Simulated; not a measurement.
Some values are withheld and marked by numbers in brackets.

```
! title: Phonon-limited resistivity of AlZn in the L10 ordering
! method: DFT PBEsol, scalar-relativistic, plane waves, PAW
! program: unnamed code
! settings of one run: cutoff 420 eV, 9×9×9 k-mesh, Methfessel-Paxton occupations, smearing width 0.2 eV, 16×16×12 scattering mesh, 3×3×3 q-mesh
! cost: 10 runs, 6.8 min in all on 4 threads of Intel Xeon Platinum 8488C (Sapphire Rapids), shared host (the runs of this entry)
! notes: The structure was built from a prototype and need not be the compound’s stable phase. The resistivity is not converged: the component that moves most changes by 17 % between the two finest meshes at 300 K. The structure is a hand-built model. In the run quoted no mode is imaginary at the wavevectors of the 3×3×3 mesh; wavevectors off that mesh are interpolated. Only scattering by harmonic phonons counts; impurities, grain boundaries and thermal expansion are left out. The structure was built by hand as an ordered model, and its stability against other phases was not tested.
! run: PBEsol, q 3×3×3, k 9×9×9, scattering 16×16×12
! coupling constant λ: 0.482
! log mean phonon energy ħω_log: 16.7 meV
! states at the Fermi level: 0.326 states/eV/spin/cell
! resistivity at 300 K: [1]
! Drude plasma energy: 11.7, 11.7, 11.7 eV (xx, yy, zz)
! resistivity times mean free path: 5.85, 5.85, 5.79 × 10⁻¹⁶ Ω m² (xx, yy, zz)
! Hall coefficient at 300 K: -4.5, -4.5, -3.4 (field along x, y, z) × 10⁻¹¹ m³/C
! change between its two finest scattering meshes: λ 6 %, resistivity at 300 K 17 %
! time of that run: 5.2 min
! mean coupling λ at the supercell's wavevectors, PBEsol, k 10×10×7, width 0.298 eV: 0.365
! mean coupling λ at the supercell's wavevectors, PBEsol, k 10×10×7, width 0.298 eV (2): 0.365; 0.732 on the denser mesh 12×12×8
CELL_PARAMETERS angstrom
2.81151 0.00000 0.00000
0.00000 2.81151 0.00000
0.00000 0.00000 3.86699
ATOMIC_POSITIONS crystal
Al 0.00000 0.00000 0.00000
Zn 0.50000 0.50000 0.50000
```

Q: Give the missing entries.

[1] resistivity at 300 K (AlZn in the L10 ordering): 3.91, 3.91, 3.64 μΩ cm (xx, yy, zz). The high-temperature form ρ = 2π k_B T λ_tr/(ħ ε₀ ω_p²) gives 4.12 μΩ cm along x at 300 K, against 3.91 from the Boltzmann equation.

[Logs are printed without paths, hosts, clocks, repeated set-up lines and the standing remarks that a program may print on its own settings, such as how far it seeks lower states.]

[Hosts, paths, dates, database ids (printed as entryN), source tags and the programs' standing remarks are cut or masked in the printed files.]
